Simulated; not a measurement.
# H on Mg(0001), bridge start, 2x2 cell: work function, bands and core levels, part 4 of 5

Aim: how the adsorbate changes the work function, the valence spectrum and the core levels in H on Mg(0001), bridge start, 2x2 cell.

DFT, PBE, plane-wave PAW, default files, scalar-relativistic.

So far, work function, upper face (eV): step 2 (the clean face) 3.76; step 3 (relaxing the atoms) 3.59; step 4 (bands by layer) 3.59.

## 5. Core holes

XPS shifts tell sites apart. Each chosen atom gets a core hole in a self-consistent pass of its own.

The input, input.yaml:

```yaml
crystal:
  lattice:
    - [6.38, 0.0, 0.0]
    - [3.19, 5.5252420761, 0.0]
    - [0.0, 0.0, 23.935]
  atoms:
    - { symbol: H, position: [0.1637747339, 0.1569989607, 0.6754721475] }
    - { symbol: H, position: [0.6637275745, 0.6570798186, 0.675468735] }
    - { symbol: Mg, position: [0.0019169699, -0.0045391704, 0.6371241976] }
    - { symbol: Mg_h, position: [0.5003217034, -0.0055343291, 0.6416508972] }
    - { symbol: Mg_h, position: [0.0003196602, 0.4944734211, 0.6416274824] }
    - { symbol: Mg, position: [0.5019168049, 0.4954094678, 0.6371387639] }
    - { symbol: Mg, position: [0.8360142393, 0.3325807929, 0.5302592826] }
    - { symbol: Mg, position: [0.3331397412, 0.3304433704, 0.5298196429] }
    - { symbol: Mg, position: [0.8331484429, 0.8304271589, 0.5298154997] }
    - { symbol: Mg, position: [0.3360357678, 0.8325903902, 0.5302697331] }
    - { symbol: Mg_h, position: [0.0, 0.0, 0.421767286] }
    - { symbol: Mg, position: [0.5, 0.0, 0.421767286] }
    - { symbol: Mg, position: [0.0, 0.5, 0.421767286] }
    - { symbol: Mg, position: [0.5, 0.5, 0.421767286] }
    - { symbol: Mg, position: [0.833333333, 0.333333333, 0.313348653] }
    - { symbol: Mg, position: [0.333333333, 0.333333333, 0.313348653] }
    - { symbol: Mg, position: [0.833333333, 0.833333333, 0.313348653] }
    - { symbol: Mg, position: [0.333333333, 0.833333333, 0.313348653] }
kpoints:
  mp_grid: { grid: [6, 6, 1] }
scf:
  occupations: { method: fermi_dirac, width: 0.05 }
  n_extra_bands: 14
hamiltonian:
  xc: pbe
  pseudopotentials: { kind: paw }
output:
  forces: true
  write_potential: true
  volumetric_format: []
  core_levels:
    shells: { Mg_h: "2p" }
    counted_from: fermi_level
    add_spin: false
efield:
  axis: 3
  dipole_correction: true
```

The run is started by

```sh
$ dft run input.yaml --threads 8 --pin off --max-ram 20480MiB --backend cpu --events-out ev --progress --plain --runs-dir out
```

Numbers of over 12 decimals in the logs are rounded to 6 here.

What it wrote:

```text
[...]
Crystal: 18 atoms, lattice volume = 843.734 Å³
Basis set: ecut = 420 eV, 16579 PW (Γ), exchange–correlation on 90×90×320 points (8 copies of the dense FFT grid, shifted against one another)
Bands: 95, of which v1, the nominal top of the filled ones, is band 81 counted from 1 (80 counted from 0)
Symmetry: 1 space group operations
[...]
k-points: 20 of 36 (time reversal used)
[...]
SCF iter   1: F=—  HF=-30810.351502 eV  |F-HF|=—  |Δ(HF+E_count)|=         —  Δρ=1.69e-3  dr2=9.54e-1  ethr=1.77e-3  p=0.112 e·Å  D=2.40e-2 V/Å  ΔV_dip=-0.58 eV  dr2_dipole=6.07e-1  V_vac-E_F(+/−)=3.35/3.92 eV  ⟨swp⟩=13.6  Hψ=9776  notcnv=0  defer=17
[...]
SCF iter   6: F=-30810.313866 eV  HF=-30810.313866 eV  |F-HF|=2.45e-9  |Δ(HF+E_count)|=   4.74e-7  Δρ=1.61e-6  dr2=6.63e-8  ethr=6.17e-11  p=0.031 e·Å  D=6.59e-3 V/Å  ΔV_dip=-0.16 eV  dr2_dipole=7.14e-11  V_vac-E_F(+/−)=3.59/3.75 eV  ⟨swp⟩=28.4  Hψ=16260  notcnv=0
SCF 1 converged in 6 iterations: F = -30810.313866 eV  dr2 = 6.63e-8
[...]
── core hole 1/3: 2p of Mg_h 3 ──
── 2p of Mg_h 3: 50.221 eV over the cell without the hole, in 8 iterations ──
── core hole 2/3: 2p of Mg_h 4 ──
── 2p of Mg_h 4: 50.221 eV over the cell without the hole, in 8 iterations ──
── core hole 3/3: 2p of Mg_h 10 ──
── 2p of Mg_h 10: 49.799 eV over the cell without the hole, in 8 iterations ──
SCF converged after 6 iterations
Free energy (F): -30810.313866 eV
[...]
Internal energy: -30810.256172 eV  (E = F + TS)
E sigma→0 (E₀):  -30810.285019 eV
Entropy (-TS):   -0.057695 eV (-3.205 meV/atom)
Fermi energy:    0.472816 eV
Dipole field:    D = 0.006601 V/Å  (p = 0.030777 e·Å, saw-weighted, corrected)
Work function:   Φ+ = 3.5945 eV   Φ− = 3.7524 eV
[...]
--- Forces (eV/Å), atoms counted from 1 ---
  atom   1  H        0.00060752     0.00641710    -0.00213773
  atom   2  H        0.00080974     0.00511819    -0.00198856
  atom   3  Mg      -0.00293060     0.00393398    -0.00253310
  atom   4  Mg_h     0.00053896    -0.00245781     0.00555765
  atom   5  Mg_h     0.00007142    -0.00280952     0.00659329
  atom   6  Mg      -0.00228133     0.00474675    -0.00295009
  atom   7  Mg      -0.00038408     0.00112720    -0.00274778
  atom   8  Mg       0.00202447     0.00113479     0.00075806
  atom   9  Mg       0.00196389     0.00156781     0.00092469
  atom  10  Mg      -0.00061918     0.00090132    -0.00330932
  atom  11  Mg_h     0.01354670     0.00286407     0.06270518
  atom  12  Mg      -0.00822405    -0.00890336     0.02747577
  atom  13  Mg      -0.00815006    -0.00894765     0.02738430
  atom  14  Mg       0.01340596     0.00303586     0.06272672
  atom  15  Mg       0.01512628     0.00849368    -0.04925580
  atom  16  Mg      -0.02030297    -0.01233957    -0.03999480
  atom  17  Mg      -0.02029875    -0.01235155    -0.03999847
  atom  18  Mg       0.01512246     0.00848397    -0.04922344
  max |Σ_I F_I| component: 2.64e-5 eV/Å
--- Band table (eV; the first three rows and the last of 20) ---
  k-point 0: bands = [... 77 lower, -0.6366, -0.6147, -0.6001, -0.5889, -0.1806, 0.2691, 0.6873, 0.7727, ... 10 higher]
  k-point 1: bands = [... 77 lower, -0.4553, -0.3787, -0.2639, 0.0140, 0.2893, 0.3690, 0.7115, 1.1458, ... 10 higher]
  k-point 2: bands = [... 77 lower, -0.3337, -0.2484, 0.3876, 0.4860, 0.7496, 1.0208, 1.4754, 1.5606, ... 10 higher]
  k-point 19: bands = [... 77 lower, -0.5656, 0.0728, 0.1575, 0.5937, 1.0077, 1.5498, 2.0850, 2.1529, ... 10 higher]
--- Core levels from the Fermi level (as output.core_levels.counted_from types it; a hole's nearest image at 6.4 Å) ---
  the holes have no spin, as output.core_levels.add_spin types it
  atom         alike  shell      binding/eV   shift/eV difference/eV images/eV   SCF
  Mg_h 3           1     2p          50.221     +0.000        50.221         –     8
  Mg_h 4           1     2p          50.221     +0.000        50.221         –     8
  Mg_h 10          1     2p          49.799     -0.422        49.799         –     8
  the dataset of Mg_h with a 2p hole: scattering error 0.005 eV (0.000 eV in the local channel); free atom: scalar-relativistic, large and small components
  the two lines of Mg_h's 2p: 2p1/2 +0.179 eV and 2p3/2 -0.090 eV off its levels, 1 : 2 in strength
```

Elapsed: 41 s, on 8 threads of Intel Xeon 6975P-C (Granite Rapids), shared host; peak memory 3.6 GiB.

Levels are total-energy differences with one electron taken from the core. The electron goes to the Fermi level, so the difference is a binding energy from E_F. The hole's nearest image is 6.4 Å away, and the holes carry no spin, so absolute levels are rough.

| atom | region | shell | level (eV) | shift (eV) | potential at nucleus, shift (V) | j lines (eV) | doubts |
| --- | --- | --- | --- | --- | --- | --- | --- |
| Mg4 | layer 1 | 2p | 50.22 | +0.42 | +0.52 | 50.40 / 50.13 | - |
| Mg5 | layer 1 | 2p | 50.22 | +0.42 | +0.53 | 50.40 / 50.13 | - |
| Mg11 | layer 3 | 2p | 49.80 | +0.00 | +0.00 | 49.98 / 49.71 | - |

Levels of p, d and f shells are means over their two j lines, weighted by degeneracy; the splitting comes from the atom's own solve. Shifts count from the last listed atom of each element. A higher potential at the nucleus binds core electrons more tightly, so that column is a rough initial-state shift.

The Mg 2p lines of the listed atoms alone (other atoms of the cell aren't counted), as Gaussians 0.5 eV wide, no depth weighting. The intensity by Mg 2p level; read off at these points:

| Mg 2p level (eV) | intensity (%) |
| --- | --- |
| 48.80 | 0.00354 |
| 48.90 | 0.0238 |
| 49.00 | 0.128 |
| 49.10 | 0.554 |
| 49.20 | 1.92 |
| 49.30 | 5.39 |
| 49.40 | 12.2 |
| 49.50 | 22.9 |
| 49.60 | 35.9 |
| 49.70 | 49.4 |
| 49.80 | 63.1 |
| 49.90 | 77.4 |
| 50.00 | 91.2 |
| 50.10 | 99.4 |
| 50.14 | 100.0 |
| 50.20 | 97.5 |
| 50.30 | 85.2 |
| 50.40 | 66.4 |
| 50.50 | 45.9 |
| 50.60 | 27.8 |
| 50.70 | 14.4 |
| 50.80 | 6.22 |
| 50.90 | 2.21 |
| 51.00 | 0.642 |
| 51.10 | 0.150 |
| 51.20 | 0.0284 |
| 51.30 | 0.00429 |

## 6. Density and potential on the grid

The density, the localisation function and the potential are written on the grid, to look at the bonding.

Changes to input.yaml since step 5:

```diff
@@ -9,4 +9,4 @@
     - { symbol: Mg, position: [0.0019169699, -0.0045391704, 0.6371241976] }
-    - { symbol: Mg_h, position: [0.5003217034, -0.0055343291, 0.6416508972] }
-    - { symbol: Mg_h, position: [0.0003196602, 0.4944734211, 0.6416274824] }
+    - { symbol: Mg, position: [0.5003217034, -0.0055343291, 0.6416508972] }
+    - { symbol: Mg, position: [0.0003196602, 0.4944734211, 0.6416274824] }
     - { symbol: Mg, position: [0.5019168049, 0.4954094678, 0.6371387639] }
@@ -16,3 +16,3 @@
     - { symbol: Mg, position: [0.3360357678, 0.8325903902, 0.5302697331] }
-    - { symbol: Mg_h, position: [0.0, 0.0, 0.421767286] }
+    - { symbol: Mg, position: [0.0, 0.0, 0.421767286] }
     - { symbol: Mg, position: [0.5, 0.0, 0.421767286] }
@@ -34,8 +34,6 @@
   forces: true
+  write_density: true
   write_potential: true
-  volumetric_format: []
-  core_levels:
-    shells: { Mg_h: "2p" }
-    counted_from: fermi_level
-    add_spin: false
+  elf: true
+  volumetric_format: npy
 efield:
```

What it wrote:

```text
[...]
Crystal: 18 atoms, lattice volume = 843.734 Å³
Basis set: ecut = 420 eV, 16579 PW (Γ), exchange–correlation on 90×90×320 points (8 copies of the dense FFT grid, shifted against one another)
Bands: 95, of which v1, the nominal top of the filled ones, is band 81 counted from 1 (80 counted from 0)
Symmetry: 1 space group operations
[...]
k-points: 20 of 36 (time reversal used)
[...]
SCF iter   1: F=—  HF=-30810.351502 eV  |F-HF|=—  |Δ(HF+E_count)|=         —  Δρ=1.69e-3  dr2=9.54e-1  ethr=1.77e-3  p=0.112 e·Å  D=2.40e-2 V/Å  ΔV_dip=-0.58 eV  dr2_dipole=6.07e-1  V_vac-E_F(+/−)=3.35/3.92 eV  ⟨swp⟩=13.6  Hψ=9776  notcnv=0  defer=17
[...]
SCF iter   6: F=-30810.313866 eV  HF=-30810.313866 eV  |F-HF|=2.45e-9  |Δ(HF+E_count)|=   4.74e-7  Δρ=1.61e-6  dr2=6.63e-8  ethr=6.17e-11  p=0.031 e·Å  D=6.59e-3 V/Å  ΔV_dip=-0.16 eV  dr2_dipole=7.14e-11  V_vac-E_F(+/−)=3.59/3.75 eV  ⟨swp⟩=28.4  Hψ=16260  notcnv=0
SCF 1 converged in 6 iterations: F = -30810.313866 eV  dr2 = 6.63e-8
[...]
SCF converged after 6 iterations
Free energy (F): -30810.313866 eV
[...]
Internal energy: -30810.256172 eV  (E = F + TS)
E sigma→0 (E₀):  -30810.285019 eV
Entropy (-TS):   -0.057695 eV (-3.205 meV/atom)
Fermi energy:    0.472816 eV
Dipole field:    D = 0.006601 V/Å  (p = 0.030777 e·Å, saw-weighted, corrected)
Work function:   Φ+ = 3.5945 eV   Φ− = 3.7524 eV
[...]
--- Forces (eV/Å), atoms counted from 1 ---
  atom   1  H      0.00060752     0.00641710    -0.00213773
  atom   2  H      0.00080974     0.00511819    -0.00198856
  atom   3  Mg    -0.00293060     0.00393398    -0.00253310
  atom   4  Mg     0.00053896    -0.00245781     0.00555765
  atom   5  Mg     0.00007142    -0.00280952     0.00659329
  atom   6  Mg    -0.00228133     0.00474675    -0.00295009
  atom   7  Mg    -0.00038408     0.00112720    -0.00274778
  atom   8  Mg     0.00202447     0.00113479     0.00075806
  atom   9  Mg     0.00196389     0.00156781     0.00092469
  atom  10  Mg    -0.00061918     0.00090132    -0.00330932
  atom  11  Mg     0.01354670     0.00286407     0.06270518
  atom  12  Mg    -0.00822405    -0.00890336     0.02747577
  atom  13  Mg    -0.00815006    -0.00894765     0.02738430
  atom  14  Mg     0.01340596     0.00303586     0.06272672
  atom  15  Mg     0.01512628     0.00849368    -0.04925580
  atom  16  Mg    -0.02030297    -0.01233957    -0.03999480
  atom  17  Mg    -0.02029875    -0.01235155    -0.03999847
  atom  18  Mg     0.01512246     0.00848397    -0.04922344
  max |Σ_I F_I| component: 2.64e-5 eV/Å
--- Band table (eV; the first three rows and the last of 20) ---
  k-point 0: bands = [... 77 lower, -0.6366, -0.6147, -0.6001, -0.5889, -0.1806, 0.2691, 0.6873, 0.7727, ... 10 higher]
  k-point 1: bands = [... 77 lower, -0.4553, -0.3787, -0.2639, 0.0140, 0.2893, 0.3690, 0.7115, 1.1458, ... 10 higher]
  k-point 2: bands = [... 77 lower, -0.3337, -0.2484, 0.3876, 0.4860, 0.7496, 1.0208, 1.4754, 1.5606, ... 10 higher]
  k-point 19: bands = [... 77 lower, -0.5656, 0.0728, 0.1575, 0.5937, 1.0077, 1.5498, 2.0850, 2.1529, ... 10 higher]
```

It took 11 s on 8 threads; peak memory 3.4 GiB.

Electrostatic potential energy in the ca plane at fractional y = 0.000, with atoms of Mg within 0.2 Å of it. With pseudopotentials it is smooth inside the atoms' cores, unlike the true potential.

Values in eV, 9 rows by 16 columns, each cell a mean:
```
  1  -3 -34  -8   2   1  -2 -32 -12   3   4   4   4   4   4   4
 -2   1  -3   1  -1  -3   1  -2   0   3   4   4   4   4   4   4
 -3   1  -1   1  -2  -4   2   0   1   3   4   4   4   4   4   4
  1  -2 -25  -5   1   1   0 -21 -11   2   4   4   4   4   4   4
  2  -6 -46 -13   2   2  -1 -40 -23   2   4   4   4   4   4   4
  0  -1 -14  -2   0  -1   1 -13  -6   3   4   4   4   4   4   4
 -4   2   0   2  -2  -4   2   0   1   4   4   4   4   4   4   4
 -1   0  -8  -1   0  -1   1  -7  -2   3   4   4   4   4   4   4
  2  -5 -42 -11   2   2  -3 -40 -16   2   4   4   4   4   4   4
```
Columns run along c (16.0 Å, from fractional 0.32 to 0.99 of the cell; values clipped at the 3rd and 97th percentile), rows up along a (6.4 Å). Atoms in or near the plane, at fractional coordinates: Mg at (0.64, 0.00), Mg at (0.64, 0.50), Mg at (0.42, 0.00), Mg at (0.42, 0.50).

ELF in the ca plane at fractional y = 0.000, with atoms of Mg within 0.2 Å of it. It is the smooth field of the valence electrons, not physical close to the nuclei.

Ten even steps from '0' (0.00) to '9' (0.86), each cell a mean:
```
87651244313677877512444012110000000000000000
66652022114666566520221144310000000000000000
13455311245532134543223576421000000000000000
01355665555410013456678886421000000000000000
01355655555410013456677875310000000000000000
23455311245532124553212454210000000000000000
66652122115665566641121012100000000000000000
87651344314677777621444101000000000000000000
87641333413777777722424200000000000000000000
77651144214666677731343001000000000000000000
34554111136643246751011243100000000000000000
02455533456520014663225786310000000000000000
01356666666410013654347998520000000000000000
02455533456520014653235897410000000000000000
45554111135653356641111354200000000000000000
77651144214677777611442022100000000000000000
87641333413677887513334101100000000000000000
```
Columns run along c (16.0 Å, from fractional 0.32 to 0.99 of the cell), rows up along a (6.4 Å). Atoms in or near the plane, at fractional coordinates: Mg at (0.64, 0.00), Mg at (0.64, 0.50), Mg at (0.42, 0.00), Mg at (0.42, 0.50).

Valence density in the ca plane at fractional y = 0.000, with atoms of Mg within 0.2 Å of it. It is the smooth field of the valence electrons, not physical close to the nuclei.

Ten steps, logarithmic in the rise over the least value, from '0' (0 e/Å³) to '9' (25 e/Å³), each cell a mean:
```
00000388510000000003885100000000000000000000
00000133100000000001331000000000000000000000
00000000000000000000000000000000000000000000
00000000000000000000000000000000000000000000
00000000000000000000000000000000000000000000
00000000000000000000000000000000000000000000
00000134200000000000242000000000000000000000
00000488510000000002786200000000000000000000
00001499610000000003898200000000000000000000
00000266300000000001575100000000000000000000
00000011100000000000111000000000000000000000
00000000000000000000000000000000000000000000
00000000000000000000001100000000000000000000
00000000000000000000001100000000000000000000
00000011100000000000111000000000000000000000
00000266300000000002664000000000000000000000
00001499610000000004996100000000000000000000
```
Columns run along c (16.0 Å, from fractional 0.32 to 0.99 of the cell), rows up along a (6.4 Å). Atoms in or near the plane, at fractional coordinates: Mg at (0.64, 0.00), Mg at (0.64, 0.50), Mg at (0.42, 0.00), Mg at (0.42, 0.50).

(Continued in part 5 of 5.)

[Logs are printed without paths, hosts, clocks, repeated set-up lines and the standing remarks that a program may print on its own settings, such as how far it seeks lower states.]

[Hosts, paths, dates, database ids (printed as entryN), source tags and the programs' standing remarks are cut or masked in the printed files.]

[Maps of the electrostatic potential energy from the program leave out the sawtooth potential of an applied field or a dipole correction, so their vacuum need not be flat; work functions include it.]
